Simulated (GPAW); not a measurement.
Entries from a set of simulations; values are calculated unless marked as measured.

### rock-salt (TiN)₁₋ₓ(TiC)ₓ at x = 0.5: the Ti K absorption edge

The cell holds 16 atoms: 8 Ti, 4 C and 4 N. Its edges and angles: a = 6.058 Å, b = 6.058 Å, c = 6.058 Å, α = 60.0°, β = 60.0°, γ = 60.0°. 16-atom rock-salt cell, 4 of 8 N sites taken by C at random, lattice constants typed for the ends and interpolated (Vegard), atoms relaxed.

```yaml
method: X-ray absorption from dipole matrix elements to empty bands, plane-wave PAW LDA (and 2 further levels or steps)
program: GPAW 26.7.0
settings_of_one_run: absorber element Ti, edge K, core hole XCH, cutoff 500 eV, 5×5×5 k-mesh, smearing width 0.1 eV, charge keyword -1 e, hole distance 6.058 Å, k mesh spectrum 6×6×6, empty bands 122, core width tabulated 0.94 eV
cost: 6 runs, 51 min in all on 4 MPI ranks of Arm Neoverse V1, shared host (the runs of this entry)
notes: The holes are only 6.1 Å apart, so the shape is probably not converged with cell size; no larger cell was run here.
absorber_and_edge: Ti K, atom 1 of the ground-state input (counted from 1)
surroundings: 3 C at 2.14 Å and 3 N at 2.14 Å (octahedral)
highest_intensity_below_24_ev: 17.2 eV above the zero, height 2.43
photon_energy_of_the_zero_with_the_added_terms: 4947.6 eV (raw 4970.3 eV; LDA puts this hole about 13 eV below PBE, itself good to a few eV)
```

The Ti K edge of atom 1, with 3 C at 2.14 Å and 3 N at 2.14 Å (octahedral), has its highest intensity of the first 24 eV at 17.2 eV above the zero, near 4965 eV in photon energy (LDA puts this hole about 13 eV below PBE, itself good to a few eV), 2.4 times the mean level of the first 20 eV (Gaussian full width 0.94 eV up to 4 eV, rising linearly to 3.5 eV at 25 eV). The strongest dipole feature below the main edge lies at 4.7 eV (height 0.56); the site lacks an inversion centre, which allows local p–d mixing besides the mixing with the neighbours' empty states; the run doesn't separate the two.

[Logs are printed without paths, hosts, clocks, repeated set-up lines and the standing remarks that a program may print on its own settings, such as how far it seeks lower states.]

[Hosts, paths, dates, database ids (printed as entryN), source tags and the programs' standing remarks are cut or masked in the printed files.]

[Lists of maxima count a maximum above −3 eV only where it reaches 4 % of the highest in the window and stands out from its surroundings by 2 % of it (1.5 % where it reaches 55 %); shoulders and weaker maxima are passed over, and of the rest the first, up to two pre-edge ones and the few strongest are named.]
